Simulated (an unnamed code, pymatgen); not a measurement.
# What does LiV2 look like in a diffractometer?

Space group P4/mmm (no. 123), a = 3.9649 Å, c = 2.6988 Å.

```csv
site,atom,x,y,z
2e,V,0,1/2,1/2
1a,Li,0,0,0
```

A made-up structure: cell and coordinates come from a PBE relaxation of a made-up starting structure.

Give the powder pattern for Cu Kα1 X-rays, λ = 1.54056 Å, 2θ from 0° to 80° (lines of intensity 0.1 or more; isotropic B of 0.69 Å² (V) and 0.76 Å² (Li)).

```
2θ (°)   d (Å)      I  hkl
22.405  3.9649    0.8  100
31.894  2.8036  100.0  110
33.168  2.6988   44.6  001
40.396  2.2310    0.3  101
45.729  1.9824   39.8  200
46.678  1.9443   74.3  111
51.496  1.7731    0.1  210
57.647  1.5977   28.6  201
62.636  1.4819    0.1  211
66.665  1.4018   10.6  220
69.617  1.3494    4.5  002
75.810  1.2538   10.8  310
76.516  1.2440   10.5  221
78.619  1.2159    9.6  112
```

The strongest lines are 110 at 31.89°, 111 at 46.68° and 001 at 33.17°. These are simulated lines (pymatgen; kinematic powder X-ray diffraction, neutral independent atoms without anomalous dispersion, Lorentz-polarisation factor of an unpolarised beam without monochromator).

Intensity goes as |F|² × multiplicity × Lorentz-polarisation factor, with F = Σ f exp(−B s²) × Σ exp 2πi(hx + ky + lz) over the elements, s = sin θ/λ (f in electrons):

| hkl | s (Å⁻¹) | V: f·T × phase sum | Li: f·T × phase sum | abs F | m | LP | I |
| --- | --- | --- | --- | --- | --- | --- | --- |
| 110 | 0.178 | 17.34 × (-2.00) | 1.75 × (1.00) | 32.9 | 4 | 23.7 | 100.0 |
| 200 | 0.252 | 14.70 × (2.00) | 1.54 × (1.00) | 30.9 | 4 | 10.7 | 39.8 |
| 002 | 0.371 | 11.16 × (2.00) | 1.22 × (1.00) | 23.5 | 2 | 4.2 | 4.5 |

For 110, |F| is 90 % of what all atoms in phase would give; for 002 it is 100 %.

Give the powder pattern for neutrons of λ = 1.622 Å, 2θ from 5° to 150° (lines of intensity 0.5 or more; no thermal factor).

```tsv
2θ (°)	d (Å)	I	hkl
23.606	3.9649	98.1	100
33.629	2.8036	17.9	110
34.976	2.6988	8.3	001
42.632	2.2310	65.3	101
48.296	1.9824	51.8	200
49.305	1.9443	100.0	111
54.436	1.7731	43.2	210
61.009	1.5977	12.9	201
66.359	1.4819	64.1	211
70.697	1.4018	29.0	220
73.885	1.3494	13.7	002
75.706	1.3216	13.5	300
78.820	1.2774	25.8	102
80.607	1.2538	9.0	310
81.375	1.2440	8.9	221
83.672	1.2159	8.7	112
86.199	1.1869	23.6	301
90.997	1.1371	88.7	311
93.276	1.1155	43.6	202
95.039	1.0997	21.9	320
98.095	1.0738	43.0	212
105.571	1.0184	41.9	321
109.808	0.9912	20.5	400
113.070	0.9722	41.2	222
114.995	0.9616	21.0	410
118.394	0.9442	21.3	302
120.412	0.9345	3.8	330
121.297	0.9304	7.7	401
124.002	0.9185	15.7	312
127.096	0.9058	45.0	411
128.716	0.8996	2.0	003
132.344	0.8866	46.8	420
133.379	0.8831	47.4	331
135.165	0.8773	24.7	103
142.450	0.8566	54.8	113
144.121	0.8524	57.7	322
148.670	0.8423	22.9	421
```

The strongest lines are 111 at 49.30°, 100 at 23.61° and 311 at 91.00°. These are simulated lines (pymatgen; kinematic powder neutron diffraction, constant wavelength, bound coherent scattering lengths of natural elements, Lorentz factor 1/(sin² θ cos θ), nuclear scattering alone).

Scattering powers: V Z = 23, b = -0.3824 fm and Li Z = 3, b = -1.9 fm. V and Li scatter neutrons with a negative length.

Run times and hardware (LiV2), all on 4 threads of Intel Xeon at 2.70GHz, shared host:

| program | run | level | atoms | k-mesh | cutoff | wall time |
| --- | --- | --- | --- | --- | --- | --- |
| pymatgen | X-ray powder pattern | – | – | – | – | 2 s |
| pymatgen | neutron powder pattern | – | – | – | – | 2.1 s |
| unnamed code | cell relaxation | PBE, spin-polarised | 3 | 6×6×9 | 420 eV | 14 s |

[Logs are printed without paths, hosts, clocks, repeated set-up lines and the standing remarks that a program may print on its own settings, such as how far it seeks lower states.]

[A formula made up here can match a known compound.]
